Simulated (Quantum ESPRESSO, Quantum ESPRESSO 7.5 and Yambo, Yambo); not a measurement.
**GeS (puckered monolayer (GeS type)): Bethe-Salpeter spectra with Yambo**

How far does the k mesh set the exciton binding of GeS (puckered monolayer (GeS type))?

Calculated with Quantum ESPRESSO 7.5 and Yambo 5.3.0; PBE and many-body steps on it, plane waves.

### 1. The structure

The cell holds 4 atoms: 2 Ge and 2 S. Its edges and angles: a = 4.458 Å, b = 3.664 Å, c = 14.000 Å, α = 90.0°, β = 90.0°, γ = 90.0°. It derives from  ([{'formula': 'GeS', 'spacegroup': 62, 'source': 'prototype of the bulk crystal'}]). Vacuum lies along c.

The structure was relaxed with PBE. The runs that relaxed it are not among those shown.

### 2. Empty states on the mesh, 6×6×1 mesh, 92 bands

This step: Quantum ESPRESSO 7.5; DFT, PBE, plane waves, norm-conserving pseudopotentials.

The sums over transitions need many empty states on a uniform mesh; this step solves for them.

The input, pw.in:

```
&control
  calculation = 'nscf'
  prefix = 'x'
  outdir = 'o'
  pseudo_dir = 'pseudo'
/
&system
  ibrav = 0
  nat = 4
  ntyp = 2
  ecutwfc = 116.0
  nbnd = 92
  force_symmorphic = .true.
/
&electrons
  conv_thr = 1e-9
  electron_maxstep = 80
  diago_full_acc = .true.
  diago_thr_init = 5e-6
/
ATOMIC_SPECIES
  Ge 72.63 Ge.upf
  S 32.06 S.upf
CELL_PARAMETERS angstrom
  4.4582976740 0.0000000000 0.0000000000
  0.0000000000 3.6641674940 0.0000000000
  0.0000000000 0.0000000000 14.0000000000
ATOMIC_POSITIONS crystal
  Ge 0.1156622716 0.0000000000 0.5912361798
  S 0.4843377283 0.5000000000 0.5766555797
  Ge 0.6156622716 0.5000000000 0.4087631765
  S -0.0156622717 0.0000000000 0.4233437766
K_POINTS automatic
  6 6 1 0 0 0
```

The run is started by

```
> OMP_NUM_THREADS=1 mpirun -n 8 pw.x -nk 4 -in pw.in > pw.out
```

Log:

```text
Program PWSCF v.7.5 starts

     This program is part of the open-source Quantum ESPRESSO suite
     for quantum simulation of materials; please cite
         "P. Giannozzi et al., J. Phys.:Condens. Matter 21 395502 (2009);
         "P. Giannozzi et al., J. Phys.:Condens. Matter 29 465901 (2017);
         "P. Giannozzi et al., J. Chem. Phys. 152 154105 (2020);
     in publications or presentations arising from this work. More details at

     Atomic positions and unit cell read from directory:
     o/x.save/

     Message from routine setup:
[...]
-163.5367-163.5366-110.6881-110.6881-110.6880-110.6880-110.6321-110.6321
[...]
18.8442  19.0751  19.1052  19.5228  19.9720  20.1439  20.7102  20.8113
    21.1434  21.4243  21.9901  22.2047  22.5032  22.6600  23.1383  23.2537
    23.4277  23.4406  23.9384  24.2085

          k = 0.0000-0.6084 0.0000 ( 32620 PWs)   bands (ev):

     [... further k-points ...]

     highest occupied, lowest unoccupied level (ev):    -0.3306    1.5439

     XML data file, pseudopotentials, collected wavefunctions

=------------------------------------------------------------------------------=
   JOB DONE.
=------------------------------------------------------------------------------=
```

Wall time 48 s (8 MPI ranks of Arm Neoverse V2, shared host); peak memory 1.7 GiB; 6.4 min of CPU time.

Numbers from this step:

```
gap                                                           : 1.875 eV
k of the valence top                                          : 0, 0, 0
k of the conduction bottom                                    : 0, 0.3333, 0
least direct gap                                              : 1.916 eV
k points computed                                             : 16
lowest point of the top converged band, above the valence top : 23.79 eV
```

On this mesh the gap is 1.875 eV.

The density comes from a self-consistent run that is not shown.

### 3. Conversion and set-up

This step: Yambo 5.3.0; conversion and set-up on PBE, plane waves, norm-conserving pseudopotentials.

The states are converted to the many-body program's format and the q mesh is built.

The run is started by

```
> (cd o/x.save; p2y > p2y.log; mv SAVE ../..); yambo > setup.log
```

Log:

```text
 Yambo, version 5.3.0

 [02] CORE Variables Setup
 =========================

  [02.01] Unit cells
  ==================

  Cell kind             :  Unknown
  Atoms in the cell     :  Ge  S
  number of Ge atoms    :  2
  number of S  atoms    :  2

  List of atomic masses
  Mass of Ge    :  72.63000
  Mass of S     :  32.06000

  List of atomic coordinates    : [cc]
  Ge1       :   0.97445   0.00000  15.64184  order 1
  Ge2       :   5.18693   3.46214  10.81431  order 3
  S1       :   4.08053   3.46214  15.25610  order 2
  S2       :  -0.13195   0.00000  11.20005  order 4

[...]
K/Q-points units:
 rlu = crystal or reduced units; cc = cartesian coordinates; iku = interal k-units

 Q [ 1]         [rlu]:  0.000000  0.000000  0.000000
 Q [ 2]         [rlu]:  0.000000  0.166667  0.000000
 Q [ 3]         [rlu]:  0.000000  0.333333  0.000000
[...]
Q [ 8]         [rlu]:  0.166667 -0.500000  0.000000
 Q [ 9]         [rlu]:  0.333333  0.000000  0.000000
 Q [10]         [rlu]:  0.333333  0.166667  0.000000
     [... 4 further rows ...]
 Q [15]         [rlu]: -0.500000  0.333333  0.000000
 Q [16]         [rlu]: -0.500000 -0.500000  0.000000

  [03.01] X indexes
  =================

   [03.01.01] Sigma indexes
   ========================

 [06] Game Over & Game summary
```

### 4. Screening and self-energy, 6×6×1 mesh, 92 bands, screening to 74.8 eV

G0W0 replaces the xc potential by the self-energy, built once from these orbitals. Only a window of levels is corrected, while the sums run over the empty bands that the input names.

This step: G0W0 on PBE, plane waves, norm-conserving pseudopotentials.

The input, gw1.in:

```
HF_and_locXC
gw0
dyson
ppa
em1d
rim_cut
rim_w
RandQpts= 3000000
RandGvec= 100 RL
CUTGeo= "slab z"
RandGvecW= 9 RL
EXXRLvcs= 116 Ry
VXCRLvcs= 464 Ry
Chimod= "HARTREE"
% BndsRnXp
 1 | 92 |
%
NGsBlkXp= 5.5 Ry
% LongDrXp
 1 | 1 | 0 |
%
% GbndRnge
 1 | 92 |
%
DysSolver= "n"
ExtendOut
PPAPntXp= 27.21138 eV
% QPkrange
 1 | 1 | 27 | 30 |
 3 | 3 | 27 | 30 |
%
```

The run is started by

```
> OMP_NUM_THREADS=2 mpirun -n 4 yambo -F gw1.in -J gw1 -C gw1 > gw1.log
```

Log:

```text
 Yambo, version 5.3.0

 [02] CORE Variables Setup
 =========================

  [... cell, symmetries and grids as in the set-up ...]

  [02.05] Energies & Occupations
  ==============================

  [X] === General ===
  [X] Electronic Temperature                        :  0.000000  0.000000 [eV K]
  [X] Bosonic    Temperature                        :  0.000000  0.000000 [eV K]
  [X] Finite Temperature mode                       : no
  [X] El. density                                   :  0.24486E+24 [cm-3]
[...]
QP @ state[ 1 ] b range                          :  27  30
  QP @ state[ 2 ] K range                          :  3  3
  QP @ state[ 2 ] b range                          :  27  30
  GF energies kind                                 : Perdew, Burke & Ernzerhof(X)+Perdew, Burke & Ernzerhof(C)
  GF WF`s kind                                     : Perdew, Burke & Ernzerhof(X)+Perdew, Burke & Ernzerhof(C)
  Xs energies kind                                 : Perdew, Burke & Ernzerhof(X)+Perdew, Burke & Ernzerhof(C)
  Xs WF`s kind                                     : Perdew, Burke & Ernzerhof(X)+Perdew, Burke & Ernzerhof(C)

 [14] Game Over & Game summary
```

Numbers from this step:

```
G0W0 gap on the points computed              : 3.181 eV
starting gap on the mesh                     : 1.875 eV
k of the valence top                         : 0, 0, 0
k of the conduction bottom                   : 0, 0, 0
least direct G0W0 gap on the computed points : 3.181 eV
```

The gap on the mesh goes from 1.87 eV to 3.18 eV, a correction of +1.31 eV.

The gap opens by 1.306 eV; the next steps shift the empty bands rigidly by 1.264 eV, the correction at the start's least direct gap.

### 5. Excitons

Optical absorption needs the electron-hole interaction, solved here in a basis of vertical transitions on the mesh.

This step: Bethe-Salpeter equation on PBE with a scissors shift, plane waves, norm-conserving pseudopotentials.

The input, bse2.in:

```
optics
bss
bse
em1s
dipoles
rim_cut
rim_w
RandQpts= 3000000
RandGvec= 100 RL
CUTGeo= "slab z"
RandGvecW= 9 RL
Chimod= "HARTREE"
BSKmod= "SEX"
BSEmod= "resonant"
BSSmod= "d"
BSENGexx= 30 Ry
BSENGBlk= 5.5 Ry
% BSEQptR
 1 | 1 |
%
% BSEBands
 23 | 36 |
%
% BEnRange
 0 | 8 | eV
%
% BDmRange
 0.1 | 0.1 | eV
%
BEnSteps= 161
% BLongDir
 1 | 0 | 0 |
%
% BndsRnXs
 1 | 58 |
%
NGsBlkXs= 5.5 Ry
% LongDrXs
 1 | 1 | 0 |
%
% KfnQP_E
 1.264 | 1.0 | 1.0 |
%
WRbsWF
```

The run is started by

```
> OMP_NUM_THREADS=2 mpirun -n 4 yambo -F bse2.in -J bse2 -C bse2 > bse2.log
```

Log:

```text
 Yambo, version 5.3.0

 [02] CORE Variables Setup
 =========================

  [... cell, symmetries and grids as in the set-up ...]

  [02.05] Energies & Occupations
  ==============================

  [X] === General ===
  [X] Electronic Temperature                        :  0.000000  0.000000 [eV K]
  [X] Bosonic    Temperature                        :  0.000000  0.000000 [eV K]
  [X] Finite Temperature mode                       : no
  [X] El. density                                   :  0.24486E+24 [cm-3]
  [X] Fermi Level                                   : -0.330635 [eV]

  [X] === Gaps and Widths ===
  [X] Conduction Band Min                           :  1.874563 [eV]
  [X] Valence Band Max                              :  0.000000 [eV]
  [X] Filled Bands                                  :  28
  [X] Empty Bands                                   :   29   92
  [X] Direct Gap                                    :  1.916338 [eV]
  [X] Direct Gap localized at k                     :  1
  [X] Indirect Gap                                  :  1.874563 [eV]
  [X] Indirect Gap between kpts                     :  1  3
  [X] Last valence band width                       :  1.086881 [eV]
  [X] 1st conduction band width                     :  1.756516 [eV]

 [03] Transferred momenta grid and indexing
 ==========================================

 [BZ sampling] Q-grid is User defined and/or read from the database

 IBZ Q-points                                      :  16
 BZ  Q-points                                      :   36

 K/Q-points units:
 rlu = crystal or reduced units; cc = cartesian coordinates; iku = interal k-units

 Q [ 1]         [rlu]:  0.000000  0.000000  0.000000
 Q [ 2]         [rlu]:  0.000000  0.166667  0.000000
 Q [ 3]         [rlu]:  0.000000  0.333333  0.000000
 Q [ 4]         [rlu]:  0.000000 -0.500000  0.000000
 Q [ 5]         [rlu]:  0.166667  0.000000  0.000000
 Q [ 6]         [rlu]:  0.166667  0.166667  0.000000
 Q [ 7]         [rlu]:  0.166667  0.333333  0.000000
 Q [ 8]         [rlu]:  0.166667 -0.500000  0.000000
 Q [ 9]         [rlu]:  0.333333  0.000000  0.000000
 Q [10]         [rlu]:  0.333333  0.166667  0.000000
     [... 4 further rows ...]
 Q [15]         [rlu]: -0.500000  0.333333  0.000000
 Q [16]         [rlu]: -0.500000 -0.500000  0.000000

  [03.01] X + BSE indexes
  =======================

   [03.01.01] Sigma indexes
   ========================

 [04] Coloumb potential Random Integration (RIM)
 ===============================================

 Performing RIM of v_slab

  [04.01] RIM initialization
  ==========================

  * Diagonal components only detected *

  8 x (sBL volume)        :  0.035716 [a.u.]
  sBZ random points       :  3000000
  Points outside the sBZ  :  24001885
  RL volume               :  0.160720 [a.u.]
  Integrated volume       :  0.160708 [a.u.]

  [04.02] RIM integrals
  =====================

  Gamma point sphere radius             :  0.034594 [a.u.]
  Points outside the sphere             :  2398957
  [Int_sBZ(q=0) 1/q^2]*(Vol_sBZ)^(-1/3) =:  7.280419
                                 should be <:  7.795600

  Summary of Coulomb integrals for non-metallic bands |Q|[au] RIM/Bare

  Q [1] 0.100000E-4 0.933914 * Q [5] 0.124297 0.844629
  Q [2] 0.151236 0.974725 * Q [6] 0.195760 0.993962
  Q [9] 0.248594 0.984656 * Q [10] 0.290983 1.006091
  Q [3] 0.302471 1.024523 * Q [7] 0.327015 1.022117
  Q [13] 0.372891 1.005235 * Q [11] 0.391520 1.016398
  Q [14] 0.402393 1.008678 * Q [4] 0.453707 1.018249
  Q [8] 0.470425 1.016711 * Q [15] 0.480142 1.011071
  Q [12] 0.517348 1.013143 * Q [16] 0.587280 1.009420
  Non-periodic chartesian directions : none
  Optical renormalization            :  26.45617 [au]
  Polarizability dimension           : length

 [05] Coloumb potential CutOffslab
 =================================

 Cut directionsZ
 Slab Cutoff:Z
 Symmetry test passed : yes

 [06] External/Internal QP corrections
 =====================================

 [QP_apply] Action to be applied: USER defined scissor

[...]
RL vectors                                       :   38121 [WF]
  Coulomb cutoff potential                         : slab z
  Electronic Temperature                           :  0.000000 [K]
  Bosonic    Temperature                           :  0.000000 [K]
  Static diel. fun.  energies                      : Perdew, Burke & Ernzerhof(X)+Perdew, Burke & Ernzerhof(C)
  wavefunctions                                    : Perdew, Burke & Ernzerhof(X)+Perdew, Burke & Ernzerhof(C)
  Global Gauge                                     : length
  X matrix size                                    :   403
  X band range                                     :    1   58
  X e/h energy range                               : -1.000000 -1.000000 [eV]
  X Time ordering                                  : T
  X Hxc Kernel                                     : HARTREE
  X Drude frequency                                :  0.000000  0.000000
  X poles                                          :  100.0000 [o/o]
  RL vectors in the sum                            :   38121
  [r,Vnl] included                                 : yes
  Field direction                                  :  0.707107E-5  0.707107E-5   0.00000
  BZ energy Double Grid                            : no
  BZ energy DbGd points                            : 0
  BZ Q point size factor                           : -1.000000
  X Optical Averaged directions                    : none

 [09] Bethe Salpeter Equation driver
 ===================================

 [WARNING] Coulomb cutoff at q=0. Default/Suggested Lkind= bar

  [09.01] Bethe Salpeter Equation @q1
  ===================================

   [09.01.01] Transition pre-analysis @q1
   ======================================

   [09.01.02] Transition Groups build-up @q1
   =========================================

   [BSK] Transition groups (total):   32
   [BSK] Size (resonant):  1728
   [BSK]         (total):  1728
   [BSK] N. of matrices :  1

   [09.01.03] Loading Dipoles @q1
   ==============================

   [09.01.04] Independent Particles properties @q1
   ===============================================

   Optical renormalization       :  26.45617 [a.u.]
   Polarizability dimension      : length

   ==========================================================

   [BSE] Exchange components :   4257
   [BSE] Correlation components :   403  1209

    [09.01.05.01] RIM-W interpolation
    =================================

    [WARNING] RIM-W works only for 2D semiconductors with slab cutoff
    Found compatible q grid: 2D
    q_min[ 1 ]:  0.166667  0.000000  0.000000 [rlu]
     0.166667  0.000000  0.000000 [iku]
    q_min[ 2 ]:  0.000000  0.166667  0.000000 [rlu]
     0.000000  0.166667  0.000000 [iku]
    G-vectors :   9
    G-vectors loaded:   83
    Number of interpolated frequencies:  1

    Evaluating coefficients q = 0

    [09.01.05.02] RIM-W integrals
    =============================

    8 x (sBL volume)        :  0.035716 [a.u.]
    sBZ random points       :  3000000
    Points outside the sBZ  :  24001885
    RL volume               :  0.160720 [a.u.]
    Integrated volume       :  0.160708 [a.u.]

    [09.01.05.03] RIM integrals
    ===========================

    Comparison between head Wc = W - v averages: < Wc > [au] RIM-W/RIM

     < -Wc [Q = 1] > 0.267307E-1 0.264202E-4 * < -Wc [Q = 2] > 0.005466 0.005338
     < -Wc [Q = 3] > 0.001114 0.001096 * < -Wc [Q = 4] > 0.391794E-3 0.387590E-3
     < -Wc [Q = 5] > 0.007138 0.007120 * < -Wc [Q = 6] > 0.003053 0.002931
     < -Wc [Q = 7] > 0.893641E-3 0.877461E-3 * < -Wc [Q = 8] > 0.349227E-3 0.345676E-3
     < -Wc [Q = 9] > 0.001707 0.001694 * < -Wc [Q = 10] > 0.001165 0.001144
     < -Wc [Q = 11] > 0.538958E-3 0.528773E-3 * < -Wc [Q = 12] > 0.256480E-3 0.253627E-3
     < -Wc [Q = 13] > 0.635339E-3 0.631071E-3 * < -Wc [Q = 14] > 0.515666E-3 0.511306E-3
     < -Wc [Q = 15] > 0.310308E-3 0.306517E-3 * < -Wc [Q = 16] > 0.170672E-3 0.168297E-3

    Comparison between head Wc = W - v averages: < Wc > [au] RIM-W/RIM

     < -Wc [G = 1,G`=0] > 0.267307E-1 0.264202E-4 * < -Wc [G = 2,G`=0] >-0.001009 0.000000
     < -Wc [G = 3,G`=0] >-0.001009 0.000000 * < -Wc [G = 4,G`=0] >-0.876201E-5  0.00000
     < -Wc [G = 5,G`=0] >-0.876201E-5  0.00000 * < -Wc [G = 6,G`=0] > 0.845477E-4  0.00000
     < -Wc [G = 7,G`=0] > 0.845477E-4  0.00000 * < -Wc [G = 8,G`=0] >-0.13248E-09  0.0000
     < -Wc [G = 9,G`=0] >-0.13864E-09  0.0000

    [09.01.05.04] Screened interaction header I/O
    =============================================

    [09.01.05.05] Main kernel loop
    ==============================

    [09.01.05.06] Wave-Function Phases
    ==================================

    [BSE] WF phases found       :  76.56250 [o/o]

   [09.01.06] BSE solver(s) @q1
   ============================

   [09.01.07] Diago Solver @q1
   ===========================

 [12] Game Over & Game summary
```

This step gave:

- transitions in the window: 1728
- direct gap of the transition levels: 3.180 eV
- lowest state: 2.177 eV
- first strong exciton (over a fiftieth of the strongest listed): 2.177 eV
- binding of the lowest state below the direct gap: 1.003 eV

The lowest state lies at 2.177 eV, 1.003 eV under the direct gap.

Lines within 3 meV are set at the lowest of them, and the highest group, which the list may cut short, is left out. Lines of the exciton spectrum (strongest = 100):

```csv
position (eV),lines merged,"strength, relative"
2.177,1,48
2.521,1,100
2.534,1,0.2
2.585,1,8.1
2.597,1,0.0
2.736,1,0.0
2.768,1,0.0
2.866,1,2.6
2.888,1,2.9
2.971,1,0.0
3.017,2,5.0
3.047,1,15
3.050,1,0.0
3.056,1,0.1
3.088,2,0.8
3.095,1,0.0
3.102,1,0.0
3.116,1,15
3.140,1,0.0
3.148,2,17
```

The Im polarisability of the sheet has structure finer than the step of the table below, so its rows give means over 0.25 eV, whole bins alone (the curve runs from 0 to 8 eV). Peaks (eV: height): BSE 2.200: 9.31, 2.500: 17.8, 3.150: 14.0, 3.900: 20.1, 4.150: 16.1, 4.600: 10.8, 5.400: 8.60; no electron-hole interaction 3.500: 12.5, 4.050: 8.95, 4.900: 17.9, 5.150: 21.4, 6.300: 18.1.

Sheet polarisability (bohr); field along x; broadening 0.1 eV; transition window only. Limits: finite bands, cutoff and mesh; no spin-orbit coupling; exciton not shown settled in the k mesh. Table of Im polarisability of the sheet by photon energy; means over each step:

```csv
photon energy (eV),BSE,no electron-hole interaction
0.25,0.134,0.0660
0.50,0.162,0.0742
0.75,0.201,0.0841
1.00,0.259,0.0964
1.25,0.353,0.112
1.50,0.531,0.132
1.75,0.984,0.159
2.00,3.46,0.198
2.25,7.77,0.256
2.50,13.7,0.355
2.75,6.19,0.566
3.00,8.80,1.39
3.25,10.6,3.75
3.50,12.5,9.38
3.75,15.7,4.62
4.00,15.0,7.84
4.25,13.2,7.38
4.50,8.93,11.1
4.75,7.90,14.4
5.00,7.24,16.9
5.25,7.21,16.4
5.50,7.18,8.82
5.75,5.06,8.38
6.00,4.51,10.3
6.25,4.71,15.4
6.50,3.68,9.96
6.75,3.01,5.75
7.00,3.42,6.54
7.25,2.79,5.05
7.50,2.53,4.66
7.75,2.32,5.87
```

(Part 1 of 4 ends here.)

[Paths, hosts, dates, memory and timing lines, banners, echoed tables and standing remarks are left out of the program output.]

[Logs are printed without paths, hosts, clocks, repeated set-up lines and the standing remarks that a program may print on its own settings, such as how far it seeks lower states.]

[Runs of the session that timed out or met a known fault of the program may be left out.]

[Hosts, paths, dates, database ids (printed as entryN), source tags and the programs' standing remarks are cut or masked in the printed files.]
